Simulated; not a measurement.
# CaTiO3 (model cell, started as cubic perovskite with Ti in the octahedra): a soft mode frozen in, part 2 of 3

Wanted: the energy along a soft mode of CaTiO3 (model cell, started as cubic perovskite with Ti in the octahedra) and the structure at the end.

DFT PBEsol, scalar-relativistic, plane waves, PAW; PAW set soft_1.

So far, highest frequency on the path or at a solved wavevector (cm⁻¹): step 2 (phonons on a q mesh) 889. Also lowest frequency on the path (cm⁻¹): step 2 -208.

### Step 4. The mode frozen in, largest atomic shift 0.32 Å

The atoms are moved along the unstable eigenvector, the largest shift by 0.32 Å, with the cell fixed.

The input, input.yaml:

```yaml
crystal:
  lattice:
    - [3.8414739575, 3.8414739575, 0.0]
    - [3.8414739575, 0.0, 3.8414739575]
    - [3.8414739575, 0.0, -3.8414739575]
  atoms:
    - { symbol: Ca, position: [0.0, 0.5, 0.5] }
    - { symbol: Ca, position: [0.0, 0.0, 0.0] }
    - { symbol: Ti, position: [0.5, 0.25, 0.75] }
    - { symbol: Ti, position: [0.5, 0.75, 0.25] }
    - { symbol: O, position: [0.4410970444, 0.5, 0.5] }
    - { symbol: O, position: [0.5589029556, 0.0, 0.0] }
    - { symbol: O, position: [0.0, 0.4410970444, 0.0] }
    - { symbol: O, position: [0.0, 0.0589029556, 0.5] }
    - { symbol: O, position: [0.5589029556, -0.0589029556, 0.5] }
    - { symbol: O, position: [0.4410970444, 0.5589029556, 0.0] }
kpoints:
  mp_grid: { grid: [8, 8, 8] }
hamiltonian:
  xc: pbesol
  pseudopotentials: { kind: paw, paw: { folder: soft_1 }, xc_functional: pbe }
scf:
  occupations: { method: gaussian, width: 0.02 }
output:
  forces: true
  stress: true
  eigenvalues: true
```

Run with:

```console
> dft run input.yaml --threads 8 --pin off --max-ram 16384MiB --backend cpu --events-out ev --progress --plain --runs-dir out
```

Numbers of over 12 decimals in the logs are rounded to 6 here.

Log:

```text
[...]
Crystal: 10 atoms, lattice volume = 113.377 Å³
Basis set: ecut = 420 eV, 2229 PW (Γ), exchange–correlation on 80×80×80 points (8 copies of the dense FFT grid, shifted against one another)
Bands: 50, of which v1, the nominal top of the filled ones, is band 40 counted from 1 (39 counted from 0)
Symmetry: 12 space group operations
[...]
k-points: 65 of 512
[...]
k-point 0: bands = [... 36 lower, 8.6783, 8.7549, 8.7549, 8.8464, 11.1926, 11.1926, 11.2497, 13.2074, ... 4 higher]
  k-point 1: bands = [... 36 lower, 8.5479, 8.6615, 8.7694, 8.7694, 11.3838, 11.3881, 11.3881, 13.2633, ... 4 higher]
  k-point 2: bands = [... 36 lower, 8.1958, 8.5795, 8.6324, 8.6324, 11.7049, 11.8062, 11.8062, 13.2597, ... 4 higher]
  k-point 64: bands = [... 36 lower, 7.7565, 7.9815, 8.2826, 8.7661, 11.8122, 12.6268, 12.7330, 12.8305, ... 4 higher]
[key lines of the parts left out:]
SCF converged after 8 iterations
Free energy (F): -11917.307087 eV
Fermi energy:    10.056947 eV
P = ⅓ Tr σ = -3.1446 GPa (-31.446 kbar)
```

Wall time 4.2 s (8 threads of Intel Xeon at 2.70GHz, shared host); peak memory 0.78 GiB; 27 s of CPU time.

Numbers from this step:

| Item | Value |
| --- | --- |
| pressure | -3.145 GPa |
| gap on the k-mesh | 2.271 eV |
| energy from the undistorted cell | -48.27 meV/atom |

The energy, extrapolated to zero smearing, is -48.27 meV/atom against the undistorted cell.

The run ends at a pressure of -3.14 GPa, with forces up to 0.21 eV/Å.

### Step 5. Energy along the mode, all amplitudes (two of the runs are shown above)

An imaginary frequency means negative curvature, so the energy should fall and then rise again as anharmonic terms take over.

This step gave:

| Item | Value |
| --- | --- |
| depth at the lowest point sampled | 48.27 meV/atom |
| largest atomic shift at that point | 0.32 Å |

Table of energy from the parent by largest atomic shift:

| largest atomic shift (Å) | energy from the parent (meV/atom) |
| --- | --- |
| 0.000 | 0 |
| 0.040 | -1.22 |
| 0.080 | -4.77 |
| 0.140 | -13.8 |
| 0.220 | -30.1 |
| 0.320 | -48.3 |
| 0.450 | -43.2 |
| 0.600 | 59.4 |

Displacement at unit largest shift by atom:

| atom | x (Å) | y (Å) | z (Å) | size |
| --- | --- | --- | --- | --- |
| Ca1 | 0.000 | 0.000 | 0.000 | 0.000 |
| Ca2 | 0.000 | 0.000 | 0.000 | 0.000 |
| Ti3 | 0.000 | 0.000 | 0.000 | 0.000 |
| Ti4 | 0.000 | 0.000 | 0.000 | 0.000 |
| O5 | -0.707 | -0.707 | 0.000 | 1.000 |
| O6 | 0.707 | 0.707 | 0.000 | 1.000 |
| O7 | -0.707 | 0.000 | -0.707 | 1.000 |
| O8 | 0.707 | 0.000 | 0.707 | 1.000 |
| O9 | 0.000 | 0.707 | -0.707 | 1.000 |
| O10 | 0.000 | -0.707 | 0.707 | 1.000 |

The lowest of the steps tried is at 0.32 Å, 48.3 meV/atom below the parent; the bottom of the well need not coincide with a step.

### Step 6. Relaxation from the frozen mode

Starting from the lowest point found, all atoms and the cell are let go, so that strain and other modes of the same symmetry can join in.

input.yaml: that of step 4 with these lines changed.

```diff
@@ -22,3 +22,3 @@
 scf:
-  occupations: { method: gaussian, width: 0.02 }
+  occupations: { method: fixed }
 output:
@@ -27 +27,6 @@
   eigenvalues: true
+relax:
+  adjacent_minimum: "off"
+  f_tol: 0.002
+  max_steps: 120
+  cell: { stress_tol: 0.03 }
```

Log:

```text
[...]
Crystal: 10 atoms, lattice volume = 113.377 Å³
Basis set: ecut = 420 eV, 2229 PW (Γ), exchange–correlation on 80×80×80 points (8 copies of the dense FFT grid, shifted against one another)
Bands: 50, of which v1, the nominal top of the filled ones, is band 40 counted from 1 (39 counted from 0)
Symmetry: 12 space group operations
[...]
k-points: 65 of 512
[...]
SCF iter   1: F=—  HF=-11918.275802 eV  |F-HF|=—  |Δ(HF+E_count)|=         —  Δρ=6.10e-2  dr2=4.05e0  ethr=3.10e-3  ⟨swp⟩=5.4  Hψ=10934  notcnv=0  defer=410
[...]
SCF iter   9: F=-11917.307087 eV  HF=-11917.307087 eV  |F-HF|=7.66e-10  |Δ(HF+E_count)|=  1.82e-11  Δρ=2.30e-6  dr2=7.46e-9  ethr=1.25e-10  ⟨swp⟩=15.3  Hψ=17002  notcnv=0
SCF 1 converged in 9 iterations: F = -11917.307087 eV  dr2 = 7.46e-9
[...]
relax step   1: F+E_penalty+E_count = -11917.30708724 eV  Δ(F+E_penalty+E_count) = +0.000e0 eV  max|allowed force component| = 1.478e-1 eV/Å  Δτ_max = 0.0000 Å  P = -3.144 GPa  Ω = 113.377 Å³  (9 SCF iters, dr2 threshold 1.00e-7 eV, accepted)
Crystal: 10 atoms, lattice volume = 111.303 Å³
Basis set: ecut = 420 eV, 2133 PW (Γ), exchange–correlation on 80×80×80 points (8 copies of the dense FFT grid, shifted against one another)
[...]
iter 1 solved again at ethr=1.34e-5 eV; its pass at ethr=3.10e-3 eV (dr2=1.07e-2 eV) is discarded
[...]
SCF iter   6: F=-11917.365733 eV  HF=-11917.365733 eV  |F-HF|=1.51e-10  |Δ(HF+E_count)|=   5.14e-7  Δρ=1.08e-5  dr2=7.44e-8  ethr=1.25e-9  ⟨swp⟩=14.9  Hψ=16109  notcnv=0
SCF 2 converged in 6 iterations: F = -11917.365733 eV  dr2 = 7.44e-8
relax step   2: F+E_penalty+E_count = -11917.36573304 eV  Δ(F+E_penalty+E_count) = -5.865e-2 eV  max|allowed force component| = 1.030e-1 eV/Å  Δτ_max = 0.0317 Å  P = -0.285 GPa  Ω = 111.303 Å³  energy of the carried Pulay correction = +5.035e-3 eV  (6 SCF iters, dr2 threshold 1.00e-6 eV, accepted)
Crystal: 10 atoms, lattice volume = 110.093 Å³
Basis set: ecut = 420 eV, 2109 PW (Γ), exchange–correlation on 80×80×80 points (8 copies of the dense FFT grid, shifted against one another)
[...]
SCF iter   6: F=-11917.377605 eV  HF=-11917.377605 eV  |F-HF|=3.71e-8  |Δ(HF+E_count)|=   1.28e-6  Δρ=1.33e-5  dr2=1.11e-7  ethr=1.25e-9  ⟨swp⟩=15.8  Hψ=17622  notcnv=0
SCF 3 converged in 6 iterations: F = -11917.377605 eV  dr2 = 1.11e-7
relax step   3: F+E_penalty+E_count = -11917.37760535 eV  Δ(F+E_penalty+E_count) = -1.187e-2 eV  max|allowed force component| = 7.680e-3 eV/Å  Δτ_max = 0.0355 Å  P = +1.643 GPa  Ω = 110.093 Å³  energy of the carried Pulay correction = +8.014e-3 eV  (6 SCF iters, dr2 threshold 1.00e-6 eV, accepted)
[...]
relax step   4: F+E_penalty+E_count = -11917.38330513 eV  Δ(F+E_penalty+E_count) = -5.700e-3 eV  max|allowed force component| = 1.463e-2 eV/Å  Δτ_max = 0.0018 Å  P = -0.343 GPa  Ω = 111.075 Å³  energy of the carried Pulay correction = +5.593e-3 eV  (5 SCF iters, dr2 threshold 1.00e-6 eV, accepted)
[...]
relax step   5: F+E_penalty+E_count = -11917.38413853 eV  Δ(F+E_penalty+E_count) = -8.334e-4 eV  max|allowed force component| = 8.081e-3 eV/Å  Δτ_max = 0.0062 Å  P = +0.075 GPa  Ω = 110.900 Å³  energy of the carried Pulay correction = +6.024e-3 eV  (5 SCF iters, dr2 threshold 4.70e-7 eV, accepted)
[...]
relax step   6: F+E_penalty+E_count = -11917.38416106 eV  Δ(F+E_penalty+E_count) = -2.253e-5 eV  max|allowed force component| = 1.447e-4 eV/Å  Δτ_max = 0.0022 Å  P = -0.001 GPa  Ω = 110.925 Å³  energy of the carried Pulay correction = +5.963e-3 eV  (6 SCF iters, dr2 threshold 1.45e-8 eV, accepted)
[...]
relax step   7: F+E_penalty+E_count = -11917.37872929 eV  Δ(F+E_penalty+E_count) = +5.432e-3 eV  max|allowed force component| = 1.325e-4 eV/Å  Δτ_max = 0.0000 Å  P = -0.091 GPa  Ω = 110.925 Å³  stress off target by 1.10e-1 GPa  SCF on the basis re-selected at this cell (its energy is not comparable with the rows above)  (6 SCF iters)
[...]
relax step   8: F+E_penalty+E_count = -11917.37887263 eV  Δ(F+E_penalty+E_count) = -1.433e-4 eV  max|allowed force component| = 2.738e-5 eV/Å  Δτ_max = 0.0002 Å  P = -0.006 GPa  Ω = 110.873 Å³  energy of the carried Pulay correction = +1.264e-4 eV  (4 SCF iters, dr2 threshold 3.02e-8 eV, accepted)
[...]
SCF iter   5: F=-11917.378749 eV  HF=-11917.378749 eV  |F-HF|=9.09e-12  |Δ(HF+E_count)|=  4.18e-11  Δρ=1.72e-7  dr2=2.64e-11  ethr=1.00e-12  ⟨swp⟩=15.0  Hψ=16608  notcnv=0
SCF 9 converged in 5 iterations: F = -11917.378749 eV  dr2 = 2.64e-11
relax step   9: F+E_penalty+E_count = -11917.37874919 eV  Δ(F+E_penalty+E_count) = +1.234e-4 eV  max|allowed force component| = 1.724e-5 eV/Å  Δτ_max = 0.0000 Å  P = -0.007 GPa  Ω = 110.873 Å³  stress off target by 1.39e-2 GPa  SCF on the basis re-selected at this cell (its energy is not comparable with the rows above)  (5 SCF iters)
[...]
SCF converged after 5 iterations
Free energy (F): -11917.378749 eV
[...]
Internal energy: -11917.378749 eV  (E = F + TS)
E sigma→0 (E₀):  -11917.378749 eV
Fermi energy:    9.156140 eV
[...]
--- Forces (eV/Å), atoms counted from 1 ---
  atom   1  Ca     0.00000000     0.00000000    -0.00000000
  atom   2  Ca    -0.00000000    -0.00000000     0.00000000
  atom   3  Ti    -0.00000000    -0.00000000     0.00000000
  atom   4  Ti     0.00000000     0.00000000     0.00000000
  atom   5  O     -0.00001724    -0.00001724     0.00000000
  atom   6  O      0.00001724     0.00001724    -0.00000000
  atom   7  O     -0.00001724     0.00000000    -0.00001724
  atom   8  O      0.00001724    -0.00000000     0.00001724
  atom   9  O     -0.00000000     0.00001724    -0.00001724
  atom  10  O      0.00000000    -0.00001724     0.00001724
  max |Σ_I F_I| component: 9.11e-18 eV/Å
--- Stress (GPa, compression-positive) ---
       -0.007333       0.003291       0.003291
        0.003291      -0.007333      -0.003291
        0.003291      -0.003291      -0.007333
  P = ⅓ Tr σ = -0.0073 GPa (-0.073 kbar)
--- Band table (eV; the first three rows and the last of 65) ---
  k-point 0: bands = [... 36 lower, 8.8183, 8.8870, 8.8870, 9.1561, 11.5093, 11.5093, 11.5280, 13.4067, ... 6 higher]
  k-point 1: bands = [... 36 lower, 8.7089, 8.8811, 8.9108, 8.9108, 11.6600, 11.7019, 11.7019, 13.4622, ... 6 higher]
  k-point 2: bands = [... 36 lower, 8.3455, 8.6726, 8.8041, 8.8041, 11.9763, 12.1143, 12.1143, 13.4877, ... 6 higher]
  k-point 64: bands = [... 36 lower, 8.0041, 8.2361, 8.5868, 8.9705, 12.0824, 12.8133, 12.9996, 13.0362, ... 6 higher]
--- Relaxed structure (7 steps of the walk, 7 accepted, 2 SCFs on fresh bases) ---
  F+E_penalty+E_count = -11917.37874919 eV   max|allowed force component| = 1.724e-5 eV/Å   (the final SCF, on the basis selected at the relaxed cell)
  cell:  # Å, volume = 110.8735 Å³
    - [3.824421, 3.824421, 3.469446951953614e-18]
    - [3.824421, 3.469446951953614e-18, 3.824421]
    - [3.801631, 0.022789, -3.801631]
  atoms:
    - { symbol: Ca, position: [0, 0.5, 0.500000] }
    - { symbol: Ca, position: [0, 2.455453038333897e-19, 0] }
    - { symbol: Ti, position: [0.500000, 0.250000, 0.75] }
    - { symbol: Ti, position: [0.500000, 0.750000, 0.250000] }
    - { symbol: O, position: [0.429112, 0.500000, 0.500000] }
    - { symbol: O, position: [0.570888, 0, 0] }
    - { symbol: O, position: [0.0, 0.429112, 0.0] }
    - { symbol: O, position: [2.168404344971009e-19, 0.070888, 0.5] }
    - { symbol: O, position: [0.570888, -0.070888, 0.500000] }
    - { symbol: O, position: [0.429112, 0.570888, -5.551115123125783e-17] }
```

It took 39 s on 8 threads; peak memory 0.82 GiB.

Step by step:

| step | energy less that of the first step (eV) | largest force component (eV/Å) | pressure (GPa) | volume (Å³) |
| --- | --- | --- | --- | --- |
| 1 | 0.0000 | 0.1478 | -3.14 | 113.38 |
| 2 | -0.0586 | 0.1030 | -0.28 | 111.30 |
| 3 | -0.0705 | 0.0077 | 1.64 | 110.09 |
| 4 | -0.0762 | 0.0146 | -0.34 | 111.08 |
| 5 | -0.0771 | 0.0081 | 0.08 | 110.90 |
| 6 | -0.0771 | 0.0001 | 0.00 | 110.92 |
| 7* | -0.0716 | 0.0001 | -0.09 | 110.92 |
| 8 | -0.0718 | 0.0000 | -0.01 | 110.87 |
| 9* | -0.0717 | 0.0000 | -0.01 | 110.87 |

Relaxation steps marked * repeat the geometry before them on a plane-wave basis chosen anew for their cell, so energy and pressure can jump there.

The run keeps the 12 symmetry operations that it works with, so distortions that break them were not tested.

| conventional cell, symmetrised | before | after | change |
| --- | --- | --- | --- |
| a (Å) | 5.433 | 5.409 | -0.4 % |
| b (Å) | 5.433 | 5.409 | -0.4 % |
| c (Å) | 13.307 | 13.130 | -1.3 % |
| volume (Å³/atom) | 11.34 | 11.09 | -2.2 % |

The atoms that moved most (Å, as changes of fractional coordinates times the final cell):

| atom | dx | dy | dz | length |
| --- | --- | --- | --- | --- |
| O8 | 0.046 | 0.000 | 0.046 | 0.065 |
| O9 | 0.000 | 0.046 | -0.046 | 0.065 |
| O6 | 0.046 | 0.046 | 0.000 | 0.065 |
| O10 | 0.000 | -0.046 | 0.046 | 0.065 |
| O7 | -0.046 | 0.000 | -0.046 | 0.065 |
| O5 | -0.046 | -0.046 | 0.000 | 0.065 |

Numbers from this step:

```
pressure          : -0.007333 GPa
gap on the k-mesh : 2.353 eV
volume per atom   : 11.09 Å³
```

The distorted start has space group R-3c; the relaxation ends in R-3c.

### Step 7. The new phase in its own primitive cell

The relaxed structure is symmetrised, reduced to its primitive cell and relaxed tightly, as its phonons need.

The input, input.yaml:

```yaml
crystal:
  lattice:
    - [2.7042737003, 1.5613131488, 4.3765885625]
    - [-2.7042737003, 1.5613131488, 4.3765885625]
    - [0.0, -3.1226262976, 4.3765885625]
  atoms:
    - { symbol: Ca, position: [0.25, 0.25, 0.25] }
    - { symbol: Ca, position: [0.75, 0.75, 0.75] }
    - { symbol: Ti, position: [0.5, 0.5, 0.5] }
    - { symbol: Ti, position: [0.0, 0.0, 0.0] }
    - { symbol: O, position: [0.6791118216, 0.25, 0.8208881784] }
    - { symbol: O, position: [0.3208881784, 0.75, 0.1791118216] }
    - { symbol: O, position: [0.1791118216, 0.3208881784, 0.75] }
    - { symbol: O, position: [0.8208881784, 0.6791118216, 0.25] }
    - { symbol: O, position: [0.25, 0.8208881784, 0.6791118216] }
    - { symbol: O, position: [0.75, 0.1791118216, 0.3208881784] }
kpoints:
  mp_grid: { grid: [6, 6, 6] }
hamiltonian:
  xc: pbesol
  pseudopotentials: { kind: paw, paw: { folder: soft_1 }, xc_functional: pbe }
scf:
  occupations: { method: fixed }
output:
  forces: true
  stress: true
  eigenvalues: true
relax:
  adjacent_minimum: "off"
  f_tol: 0.001
  max_steps: 60
  cell: { stress_tol: 0.01 }
```

Log:

```text
[...]
Crystal: 10 atoms, lattice volume = 110.873 Å³
Basis set: ecut = 420 eV, 2121 PW (Γ), exchange–correlation on 72×72×72 points (8 copies of the dense FFT grid, shifted against one another)
Bands: 50, of which v1, the nominal top of the filled ones, is band 40 counted from 1 (39 counted from 0)
Symmetry: 12 space group operations
[...]
k-points: 32 of 216
[...]
- { symbol: Ca, position: [0.75, 0.75, 0.75] }
    - { symbol: Ti, position: [0.500000, 0.500000, 0.500000] }
    - { symbol: Ti, position: [0, 0, 0] }
    - { symbol: O, position: [0.679106, 0.250000, 0.820894] }
    - { symbol: O, position: [0.320894, 0.75, 0.179106] }
    - { symbol: O, position: [0.179106, 0.320894, 0.75] }
    - { symbol: O, position: [0.820894, 0.679106, 0.250000] }
    - { symbol: O, position: [0.250000, 0.820894, 0.679106] }
    - { symbol: O, position: [0.75, 0.179106, 0.320894] }
[key lines of the parts left out:]
SCF converged after 5 iterations
Free energy (F): -11917.378782 eV
Fermi energy:    9.156989 eV
P = ⅓ Tr σ = -0.0008 GPa (-0.008 kbar)
```

Wall time 6.2 s (8 threads); peak memory 0.7 GiB; 37 s of CPU time.

Little changed from the start: no atom moved by 0.005 Å and no cell edge by 0.1 %.

Numbers from this step:

| Property | Result |
| --- | --- |
| pressure | -8.06e-4 GPa |
| direct gap on mesh | 2.353 eV |

The largest force component left is 0.032 meV/Å and the pressure is -0.001 GPa, within the tolerances set. The cell now holds 11.09 Å³/atom.

(Part 2 of 3 ends here.)

[Logs are printed without paths, hosts, clocks, repeated set-up lines and the standing remarks that a program may print on its own settings, such as how far it seeks lower states.]

[Hosts, paths, dates, database ids (printed as entryN), source tags and the programs' standing remarks are cut or masked in the printed files.]
